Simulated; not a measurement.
# A ladder of settings on glassy Na2MgSi3O8 (126 atoms), part 2 of 3

Aim: see how far forces, energy, pressure and gap of glassy Na2MgSi3O8 (126 atoms) move when the settings change, and what each change costs. A setting counts as converged where the r.m.s. difference of forces stays under 1 % of the r.m.s. force.

Kohn-Sham DFT, PBE, PAW (set soft_2), plane waves.

The cell: 9 Mg, 18 Na, 72 O and 27 Si. The quench rate of 20 K/ps is orders of magnitude faster than experiment. The starting topology of bonds comes from the classical model. Only the Γ point is sampled in the main run, in a cell whose shortest periodic width is 12 Å.

So far. Step 3 (Cutoff 350 eV): Forces differ from the reference by 6.8 meV/Å r.m.s., 0.48 % of their size, within a tolerance of 1 %; the energy by +51 meV/atom, the pressure by -0.073 GPa and the gap by -0.0062 eV. Step 4 (Support functions low): Forces differ from the reference by 0.62 meV/Å r.m.s., 0.043 % of their size, well within a tolerance of 1 %; the energy by -4.3 meV/atom. It took 3.3 min and 13 cycles; the reference's time can't be set against it, since the two runs asked for unlike analyses.

## (5) Functional r2SCAN (500 eV)

The meta-GGA r2SCAN uses the kinetic energy density as well as the density and its gradient. Besides, the cutoff goes from 420 to 500 eV.

This step: Kohn-Sham DFT, r2SCAN, PAW (set soft_2), plane waves.

input.yaml

```yaml
crystal:
  lattice:
    - [11.75908, 0.0, 0.0]
    - [0.0, 11.75908, 0.0]
    - [0.0, 0.0, 11.75908]
  atoms:
    [... the 126 atom lines of step 2 ...]
kpoints:
  mp_grid: { grid: [1, 1, 1] }
hamiltonian:
  xc: r2scan
scf:
  occupations: { method: fixed }
output:
  forces: true
  stress: true
  populations: true
  dos:
    method: { smearing: { sigma: 0.1 } }
    de: 0.1
    projected: { site_lists: { Mg: [Mg], Na: [Na], O: [O], Si: [Si] } }
  eigenvalues: true
```

Launch:

```
> dft run input.yaml --threads 4 --pin off --max-ram 8192MiB --backend cpu --events-out ev --progress --plain --runs-dir out
```

Numbers of over 12 decimals in the logs are rounded to 6 here.

The log of the run:

```text
[...]
Crystal: 126 atoms, lattice volume = 1625.998 Å³
Basis set: ecut = 500 eV, 41347 PW (Γ), exchange–correlation on 360×360×360 points (64 copies of the dense FFT grid, shifted against one another)
Bands: 522, of which v1, the nominal top of the filled ones, is band 396 counted from 1 (395 counted from 0)
Symmetry: 1 space group operations
[...]
k-points: 1
[...]
SCF iter   1: F=—  HF=-102467.418536 eV  |F-HF|=—  |Δ(HF+E_count)|=         —  Δρ=8.56e-3  dr2=1.11e0  dr2_τ=8.53e0  ethr=1.77e-3  ⟨swp⟩=5.0  Hψ=1778  notcnv=0  defer=124
[...]
SCF iter   9: F=—  HF=-102470.447736 eV  |F-HF|=—  |Δ(HF+E_count)|=   6.09e-7  Δρ=2.52e-6  dr2=1.29e-7  dr2_τ=1.04e-8  ethr=2.13e-10  ⟨swp⟩=2.0  Hψ=665  notcnv=0  defer=123
SCF iter  10: F=-102470.447736 eV  HF=-102470.447736 eV  |F-HF|=3.49e-9  |Δ(HF+E_count)|=   1.69e-7  Δρ=1.74e-6  dr2=4.48e-8  dr2_τ=5.57e-9  ethr=1.26e-11  ⟨swp⟩=16.0  Hψ=3266  notcnv=0
SCF 1 converged in 10 iterations: F = -102470.447736 eV  dr2 = 4.48e-8
[...]
SCF converged after 10 iterations
Free energy (F): -102470.447736 eV
[...]
Internal energy: -102470.447736 eV  (E = F + TS)
E sigma→0 (E₀):  -102470.447736 eV
Fermi energy:    4.470732 eV
[...]
Σ components = -102470.447736   (vs F -102470.447736, Δ=0.00e0)
--- Forces (eV/Å), atoms counted from 1 ---
  atom   1  Mg     0.03983574     1.50747313     0.36600494
  atom   2  Mg     0.59576634     0.10374608    -0.33680790
  atom   3  Mg    -0.76874057    -1.03678297     0.34061479
  atom   4  Mg    -0.25902768     0.23793206    -0.26361615
[...]
atom 126  Si     2.01852064     0.72987221     2.04086970
  max |Σ_I F_I| component: 4.63e-5 eV/Å
--- Stress (GPa, compression-positive) ---
        0.392323       0.373394       0.549154
        0.373394       0.714016      -0.385864
        0.549152      -0.385865       2.630543
  P = ⅓ Tr σ = 1.2456 GPa (12.456 kbar)
--- Band table (eV) ---
[...]
--- Löwdin populations: 126 sites ---
  site symbol       q [e]
     0     Mg      8.3881
     1     Mg      8.3657
     2     Mg      8.3746
[...]
125     Si      2.3279
  spilling = 0.009933 (of n_electrons = 792.000000)
```

Wall time 65 s (4 threads of Intel Xeon Platinum 8488C (Sapphire Rapids), shared host); peak memory 5 GiB.

Forces differ from the reference by 136 meV/Å r.m.s., 9.6 % of their size; the pressure by -4.5 GPa and the gap by +0.51 eV. It took 65 s and 10 cycles; the reference's time can't be set against it, since the two runs asked for unlike analyses.

## (6) Functional BLYP

BLYP pairs Becke exchange with LYP correlation, a common choice for molecules and liquids; it tends to underbind solids.

This step: Kohn-Sham DFT, BLYP, PAW (set soft_2), plane waves.

Edit input.yaml of step 5 so:

```diff
@@ -10,3 +10,3 @@
 hamiltonian:
-  xc: r2scan
+  xc: blyp
 scf:
@@ -18,3 +18,3 @@
   dos:
-    method: { smearing: { sigma: 0.1 } }
+    method: { smearing: { sigma: 0.08 } }
     de: 0.1
```

The log of the run:

```text
[...]
Crystal: 126 atoms, lattice volume = 1625.998 Å³
Basis set: ecut = 420 eV, 31799 PW (Γ), exchange–correlation on 160×160×160 points (8 copies of the dense FFT grid, shifted against one another)
Bands: 522, of which v1, the nominal top of the filled ones, is band 396 counted from 1 (395 counted from 0)
Symmetry: 1 space group operations
[...]
k-points: 1
[...]
SCF iter   1: F=—  HF=-102548.511053 eV  |F-HF|=—  |Δ(HF+E_count)|=         —  Δρ=1.46e-2  dr2=2.29e0  ethr=1.77e-3  ⟨swp⟩=5.0  Hψ=1778  notcnv=0  defer=124
[...]
SCF iter   9: F=—  HF=-102547.839306 eV  |F-HF|=—  |Δ(HF+E_count)|=   1.14e-6  Δρ=5.70e-6  dr2=4.27e-7  ethr=2.22e-10  ⟨swp⟩=2.0  Hψ=796  notcnv=0  defer=122
SCF iter  10: F=-102547.839306 eV  HF=-102547.839306 eV  |F-HF|=2.01e-9  |Δ(HF+E_count)|=   7.92e-8  Δρ=1.50e-6  dr2=3.56e-8  ethr=1.26e-11  ⟨swp⟩=15.0  Hψ=3303  notcnv=0
SCF 1 converged in 10 iterations: F = -102547.839306 eV  dr2 = 3.56e-8
[...]
SCF converged after 10 iterations
Free energy (F): -102547.839306 eV
[...]
Internal energy: -102547.839306 eV  (E = F + TS)
E sigma→0 (E₀):  -102547.839306 eV
Fermi energy:    5.098576 eV
[...]
Σ components = -102547.839306   (vs F -102547.839306, Δ=0.00e0)
--- Forces (eV/Å), atoms counted from 1 ---
  atom   1  Mg     0.07260718     1.43566882     0.34436627
  atom   2  Mg     0.54624240     0.07017229    -0.34013344
  atom   3  Mg    -0.70225516    -0.98203573     0.25779084
  atom   4  Mg    -0.20012624     0.22764315    -0.23462577
[...]
atom 126  Si     2.05361450     0.73303385     2.00069970
  max |Σ_I F_I| component: 2.73e-4 eV/Å
--- Stress (GPa, compression-positive) ---
        6.187508       0.351396       0.511665
        0.351399       6.410922      -0.398593
        0.511658      -0.398596       8.284203
  P = ⅓ Tr σ = 6.9609 GPa (69.609 kbar)
--- Band table (eV) ---
[...]
--- Löwdin populations: 126 sites ---
  site symbol       q [e]
     0     Mg      8.4077
     1     Mg      8.3915
     2     Mg      8.3960
[...]
125     Si      2.3661
  spilling = 0.009757 (of n_electrons = 792.000000)
```

It took 30 s on 4 threads; peak memory 2.5 GiB.

Forces differ from the reference by 27 meV/Å r.m.s., 1.9 % of their size; the pressure by +1.3 GPa and the gap by +0.087 eV.

## (7) K-mesh 2×2×2

A denser mesh tests the sampling of the Brillouin zone.

This step: Kohn-Sham DFT, PBE, PAW (set soft_2), plane waves.

input.yaml, the sections that differ from step 6:

```yaml
kpoints:
  mp_grid: { grid: [2, 2, 2] }
hamiltonian:
  xc: pbe
output:
  forces: true
  stress: true
  populations: true
  dos:
    method: { smearing: { sigma: 0.15 } }
    de: 0.1
    projected: { site_lists: { Mg: [Mg], Na: [Na], O: [O], Si: [Si] } }
  eigenvalues: true
# crystal, scf: as in step 6
```

The log of the run:

```text
[...]
Crystal: 126 atoms, lattice volume = 1625.998 Å³
Basis set: ecut = 420 eV, 31799 PW (Γ), exchange–correlation on 160×160×160 points (8 copies of the dense FFT grid, shifted against one another)
Bands: 522, of which v1, the nominal top of the filled ones, is band 396 counted from 1 (395 counted from 0)
Symmetry: 1 space group operations
[...]
k-points: 8
[...]
SCF iter   1: F=—  HF=-102217.062812 eV  |F-HF|=—  |Δ(HF+E_count)|=         —  Δρ=2.18e-3  dr2=1.42e-1  ethr=1.77e-3  ⟨swp⟩=4.8  Hψ=14423  notcnv=0  defer=991
[...]
SCF iter   9: F=—  HF=-102217.036656 eV  |F-HF|=—  |Δ(HF+E_count)|=   3.72e-7  Δρ=3.46e-6  dr2=1.88e-7  ethr=2.01e-10  ⟨swp⟩=2.0  Hψ=5227  notcnv=0  defer=977
SCF iter  10: F=-102217.036656 eV  HF=-102217.036656 eV  |F-HF|=7.84e-9  |Δ(HF+E_count)|=   9.05e-8  Δρ=1.52e-6  dr2=3.85e-8  ethr=1.26e-11  ⟨swp⟩=16.1  Hψ=26437  notcnv=0
SCF 1 converged in 10 iterations: F = -102217.036656 eV  dr2 = 3.85e-8
[...]
SCF converged after 10 iterations
Free energy (F): -102217.036656 eV
[...]
Internal energy: -102217.036656 eV  (E = F + TS)
E sigma→0 (E₀):  -102217.036656 eV
Fermi energy:    4.842371 eV
[...]
Σ components = -102217.036656   (vs F -102217.036656, Δ=0.00e0)
--- Forces (eV/Å), atoms counted from 1 ---
  atom   1  Mg     0.09132197     1.47820004     0.31045373
  atom   2  Mg     0.55101740     0.06580861    -0.30276778
  atom   3  Mg    -0.78003603    -0.96988927     0.28185181
  atom   4  Mg    -0.21735906     0.20313733    -0.26363860
[...]
atom 126  Si     2.08865878     0.64328418     2.01526759
  max |Σ_I F_I| component: 2.65e-5 eV/Å
--- Stress (GPa, compression-positive) ---
        4.966148       0.327492       0.501198
        0.327490       5.180555      -0.411584
        0.501200      -0.411583       6.987936
  P = ⅓ Tr σ = 5.7115 GPa (57.115 kbar)
--- Band table (eV; the first three rows and the last of 8) ---
[...]
--- Löwdin populations: 126 sites ---
  site symbol       q [e]
     0     Mg      8.4126
     1     Mg      8.3942
     2     Mg      8.3999
[...]
125     Si      2.3953
  spilling = 0.009940 (of n_electrons = 792.000000)
```

Run time: 3.8 min. Hardware: 4 threads; peak memory 6.4 GiB; 14 min of CPU time.

The program notes that it cut back its work space to fit the memory limit.

Forces differ from the reference by 1.8 meV/Å r.m.s., 0.13 % of their size, well within a tolerance of 1 %; the energy by -0.40 meV/atom. It took 3.8 min and 10 cycles; the reference's time can't be set against it, since the two runs asked for unlike analyses.

## (8) Spin polarised

Spin is switched on, but no starting moments are typed.

input.yaml, the sections that differ from step 7:

```yaml
kpoints:
  mp_grid: { grid: [1, 1, 1] }
scf:
  occupations: { method: fixed }
  lower_state_search: "off"
output:
  forces: true
  stress: true
  populations: true
  dos:
    method: { smearing: { sigma: 0.1 } }
    de: 0.1
    projected: { site_lists: { Mg: [Mg], Na: [Na], O: [O], Si: [Si] } }
  eigenvalues: true
magnetization:
  spin_polarized: true
# crystal, hamiltonian: as in step 7
```

The log of the run:

```text
[...]
Crystal: 126 atoms, lattice volume = 1625.998 Å³
Basis set: ecut = 420 eV, 31799 PW (Γ), exchange–correlation on 160×160×160 points (8 copies of the dense FFT grid, shifted against one another)
Bands: 522, of which v1, the nominal top of the filled ones, is band 396 counted from 1 (395 counted from 0)
Symmetry: 1 space group operations
[...]
k-points: 1
[...]
SCF iter   1: F=—  HF=-102274.578972 eV  |F-HF|=—  |Δ(HF+E_count)|=         —  Δρ=5.05e-2 (↑5.05e-2 ↓5.05e-2)  dr2=1.68e2  dr2_m=0.00e0  M=0.000 μB ∫|m|=0.000 μB  β_m=0.30  ethr=3.10e-3  ⟨swp⟩=5.0  Hψ=1779  notcnv=0  defer=123
[...]
spin=Collinear: Resta preconditioning applied to the charge; magnetization (m = ρ↑ − ρ↓) channel mixes plain (no charge-response kernel on spin).
SCF iter   2: F=—  HF=-102235.703376 eV  |F-HF|=—  |Δ(HF+E_count)|=    3.89e1  Δρ=2.86e-2 (↑2.86e-2 ↓2.86e-2)  dr2=5.84e1  dr2_m=0.00e0  M=0.000 μB ∫|m|=0.000 μB  β_m=0.47  ethr=3.10e-3  ⟨swp⟩=2.0  Hψ=949  notcnv=0  defer=120
SCF iter   3: F=—  HF=-102218.351235 eV  |F-HF|=—  |Δ(HF+E_count)|=    1.74e1  Δρ=9.78e-3 (↑9.78e-3 ↓9.78e-3)  dr2=7.23e0  dr2_m=0.00e0  M=0.000 μB ∫|m|=0.000 μB  β_m=0.62  ethr=3.10e-3  ⟨swp⟩=3.0  Hψ=1398  notcnv=0  defer=124
[...]
SCF iter  12: F=—  HF=-102216.986454 eV  |F-HF|=—  |Δ(HF+E_count)|=   2.76e-6  Δρ=2.66e-6 (↑2.66e-6 ↓2.66e-6)  dr2=4.10e-7  dr2_m=0.00e0  M=0.000 μB ∫|m|=0.000 μB  β_m=0.82  ethr=2.38e-10  ⟨swp⟩=2.0  Hψ=724  notcnv=0  defer=124
SCF iter  13: F=-102216.986454 eV  HF=-102216.986454 eV  |F-HF|=3.16e-8  |Δ(HF+E_count)|=   2.57e-7  Δρ=1.34e-6 (↑1.34e-6 ↓1.34e-6)  dr2=9.38e-8  dr2_m=0.00e0  M=0.000 μB ∫|m|=0.000 μB  ethr=1.26e-11  ⟨swp⟩=17.0  Hψ=3364  notcnv=0
SCF 1 converged in 13 iterations: F = -102216.986454 eV  dr2 = 9.38e-8
[...]
SCF converged after 13 iterations
Magnetization: 0.0000 μB (396.0000 up, 396.0000 down)
Absolute magnetization: 0.0000 μB (∫|ρ↑−ρ↓|)
[...]
Per-site moments (μB) at R_I (Å): [(0.0, 0.813575), (0.0, 0.845503), (0.0, 0.837367), (0.0, 0.800346), (0.0, 0.802534), (0.0, 0.758761), (0.0, 0.770767), (0.0, 0.788846), [...]
Free energy (F): -102216.986454 eV
[...]
Internal energy: -102216.986454 eV  (E = F + TS)
E sigma→0 (E₀):  -102216.986454 eV
Fermi energy:    4.847789 eV
[...]
Σ components = -102216.986454   (vs F -102216.986454, Δ=0.00e0)
--- Forces (eV/Å), atoms counted from 1 ---
  atom   1  Mg     0.08927675     1.47923719     0.31030989
  atom   2  Mg     0.55208307     0.06815410    -0.30367506
  atom   3  Mg    -0.77965367    -0.97082753     0.28388749
  atom   4  Mg    -0.21727208     0.20357351    -0.26461032
[...]
atom 126  Si     2.08437567     0.64392925     2.01729069
  max |Σ_I F_I| component: 1.05e-4 eV/Å
--- Stress (GPa, compression-positive) ---
        4.961672       0.327538       0.501362
        0.327536       5.176265      -0.410234
        0.501365      -0.410233       6.988601
  P = ⅓ Tr σ = 5.7088 GPa (57.088 kbar)
--- Band table (eV) ---
[...]
--- Löwdin populations: 126 sites ---
  site symbol       q [e]    m [muB]
     0     Mg      8.4123     0.0000
     1     Mg      8.3927     0.0000
     2     Mg      8.3994     0.0000
[...]
125     Si      2.3954     0.0000
  spilling = 0.009946 (of n_electrons = 792.000000)
```

Run time: 29 s. Hardware: 4 threads; peak memory 2.8 GiB.

The program notes that spin was on with no starting moments.

Keys that differ from the reference: magnetization.spin_polarized = true and scf.lower_state_search = "off".

Forces differ from the reference by 0.016 meV/Å r.m.s., 0.0011 % of their size. The run ended on the unpolarised solution; from a start without moments that doesn't show that none is preferred.

The run gave:

* free energy: -102216.9865 eV
* free energy per atom: -811.2459 eV/atom
* SCF cycles: 13
* pressure: 5.709 GPa
* r.m.s. force component: 1.416 eV/Å
* longest force: 8.885 eV/Å
* Fermi energy: 4.848 eV
* gap (highest filled to lowest empty level): 2.219 eV
* spilling of the projection: 0.009946

Length of the force by element and coordination:

| element | coordination | atoms | mean length of the force (eV/Å) | spread | least | most |
| --- | --- | --- | --- | --- | --- | --- |
| Mg | all | 9 | 1.48 | 0.654 | 0.398 | 2.60 |
| Mg | 4 | 6 | 1.49 | 0.796 | 0.398 | 2.60 |
| Mg | 5 | 2 | 1.53 | 0.0114 | 1.51 | 1.54 |
| Mg | 6 | 1 | 1.28 | 0 | 1.28 | 1.28 |
| Na | all | 18 | 0.804 | 0.299 | 0.394 | 1.65 |
| Na | 3 | 1 | 0.524 | 0 | 0.524 | 0.524 |
| Na | 4 | 1 | 0.543 | 0 | 0.543 | 0.543 |
| Na | 5 | 6 | 0.890 | 0.346 | 0.694 | 1.65 |
| Na | 6 | 5 | 0.872 | 0.242 | 0.638 | 1.34 |
| Na | 7 | 4 | 0.675 | 0.266 | 0.394 | 1.01 |
| Na | 8 | 1 | 1.00 | 0 | 1.00 | 1.00 |
| O | all | 72 | 2.04 | 1.22 | 0.608 | 6.58 |
| O | 2 | 12 | 1.98 | 1.19 | 0.711 | 4.65 |
| O | 3 | 22 | 1.82 | 0.971 | 0.608 | 4.75 |
| O | 4 | 31 | 2.39 | 1.39 | 0.724 | 6.58 |
| O | 5 | 5 | 1.48 | 0.558 | 0.700 | 2.14 |
| O | 6 | 2 | 0.966 | 0.173 | 0.792 | 1.14 |
| Si | all | 27 | 2.99 | 1.62 | 0.986 | 8.89 |

Löwdin charges by element and coordination (they lack the spilled electrons, 0.063 e an atom on average):

| element | coordination | atoms | mean charge (e) | spread | least | most |
| --- | --- | --- | --- | --- | --- | --- |
| Mg | all | 9 | 1.62 | 0.0149 | 1.59 | 1.63 |
| Mg | 4 | 6 | 1.62 | 0.0105 | 1.61 | 1.63 |
| Mg | 5 | 2 | 1.61 | 0.021 | 1.59 | 1.63 |
| Mg | 6 | 1 | 1.60 | 0 | 1.60 | 1.60 |
| Na | all | 18 | 0.784 | 0.0126 | 0.756 | 0.803 |
| Na | 3 | 1 | 0.798 | 0 | 0.798 | 0.798 |
| Na | 4 | 1 | 0.767 | 0 | 0.767 | 0.767 |
| Na | 5 | 6 | 0.780 | 0.0098 | 0.767 | 0.794 |
| Na | 6 | 5 | 0.782 | 0.014 | 0.756 | 0.797 |
| Na | 7 | 4 | 0.792 | 0.0101 | 0.78 | 0.803 |
| Na | 8 | 1 | 0.790 | 0 | 0.790 | 0.790 |
| O | all | 72 | -0.922 | 0.116 | -1.34 | -0.779 |
| O | 2 | 12 | -0.840 | 0.0782 | -1.02 | -0.779 |
| O | 3 | 22 | -0.866 | 0.0839 | -1.05 | -0.799 |
| O | 4 | 31 | -0.965 | 0.0934 | -1.07 | -0.786 |
| O | 5 | 5 | -0.988 | 0.095 | -1.07 | -0.806 |
| O | 6 | 2 | -1.20 | 0.131 | -1.34 | -1.07 |
| Si | all | 27 | 1.69 | 0.0505 | 1.58 | 1.79 |

Density of states as counts of states in windows of 1 eV (from the Fermi level), total and the larger projections:

| from (eV) | to (eV) | total up | total down | O p | Si p |
| --- | --- | --- | --- | --- | --- |
| -14 | -12 | 0.0 | 0.0 | 0.0 | 0.0 |
| -12 | -11 | 0.3 | 0.3 | 0.5 | 0.0 |
| -11 | -10 | 5.7 | 5.7 | 7.6 | 0.7 |
| -10 | -9 | 5.9 | 5.9 | 8.2 | 1.0 |
| -9 | -8 | 8.1 | 8.1 | 11.6 | 2.0 |
| -8 | -7 | 13.9 | 13.9 | 21.1 | 5.0 |
| -7 | -6 | 8.5 | 8.5 | 13.1 | 2.3 |
| -6 | -5 | 25.1 | 25.1 | 40.7 | 4.6 |
| -5 | -4 | 37.7 | 37.7 | 65.7 | 4.3 |
| -4 | -3 | 35.7 | 35.7 | 65.3 | 2.3 |
| -3 | -2 | 38.7 | 38.7 | 72.9 | 1.5 |
| -2 | -1 | 29.8 | 29.8 | 56.8 | 1.0 |
| -1 | 0 | 6.4 | 6.4 | 12.3 | 0.2 |
| 0 | 1 | 0.4 | 0.4 | 0.7 | 0.0 |
| 1 | 2 | 0.0 | 0.0 | 0.0 | 0.0 |
| 2 | 3 | 1.3 | 1.3 | 0.2 | 0.0 |
| 3 | 4 | 3.0 | 3.0 | 0.7 | 0.2 |
| 4 | 5 | 7.1 | 7.1 | 1.5 | 1.3 |

With fixed occupations the program's Fermi level is the highest filled level; weight inside the gap is the broadening of levels at its edges.

Between -26 and -14 eV lie 252 more states.

The stored curve holds about 684 of the 792 electrons; the rest, give or take the few that broadening carries across the Fermi level, lie in deeper levels below its range.

The levels nearest the highest filled one (over half full), pooled over k-points and spins:

| level less the highest filled one (eV) | occupation |
| --- | --- |
| -0.404 | 1 |
| -0.404 | 1 |
| -0.375 | 1 |
| -0.375 | 1 |
| 0 | 1 |
| 0 | 1 |
| 2.22 | 0 |
| 2.22 | 0 |
| 3.07 | 0 |
| 3.07 | 0 |
| 3.51 | 0 |
| 3.51 | 0 |

## (9) Cost against change

Differences are against the plane-wave reference (Kohn-Sham DFT, PBE, PAW (set soft_2), plane waves), whose r.m.s. force component is 1.42 eV/Å. Energies are set beside the reference only for runs with its functional, potentials and electron count. The program adds a Pulay correction for the finite basis to its stress, so pressure follows the cutoff otherwise than in a code without one. Times are for 4 threads of Intel Xeon Platinum 8488C (Sapphire Rapids), shared host. The reference's time includes ELF and grids, which some other runs skip.

| run | Δ force, r.m.s. (meV/Å) | share of r.m.s. force (%) | Δ energy (meV/atom) | Δ pressure (GPa) | Δ gap (eV) | cycles | time | host memory (GiB) |
| --- | --- | --- | --- | --- | --- | --- | --- | --- |
| reference | - | - | - | - | - | 10 | 31 s | 2.5 |
| cutoff 350 eV | 6.84 | 0.483 | 51.3 | -0.0734 | -0.0062 | 10 | 22 s | 2.0 |
| support functions low | 0.616 | 0.0435 | -4.35 | 0.0033 | 3.0e-4 | 13 | 3.3 min | 4.7 |
| functional r2SCAN (500 eV) | 136 | 9.58 | - | -4.46 | 0.507 | 10 | 65 s | 5 |
| functional BLYP | 26.7 | 1.89 | - | 1.25 | 0.0867 | 10 | 30 s | 2.5 |
| k-mesh 2×2×2 | 1.81 | 0.128 | -0.398 | 0.0027 | 0.0049 | 10 | 3.8 min | 6.4 |
| spin polarised § | 0.016 | 0.0011 | 0 | 0 | 0 | 13 | 29 s | 2.8 |

§ No starting moments were typed, so this run doesn't test for magnetism.

(Part 2 of 3 ends here.)

[Logs are printed without paths, hosts, clocks, repeated set-up lines and the standing remarks that a program may print on its own settings, such as how far it seeks lower states.]

[Hosts, paths, dates, database ids (printed as entryN), source tags and the programs' standing remarks are cut or masked in the printed files.]
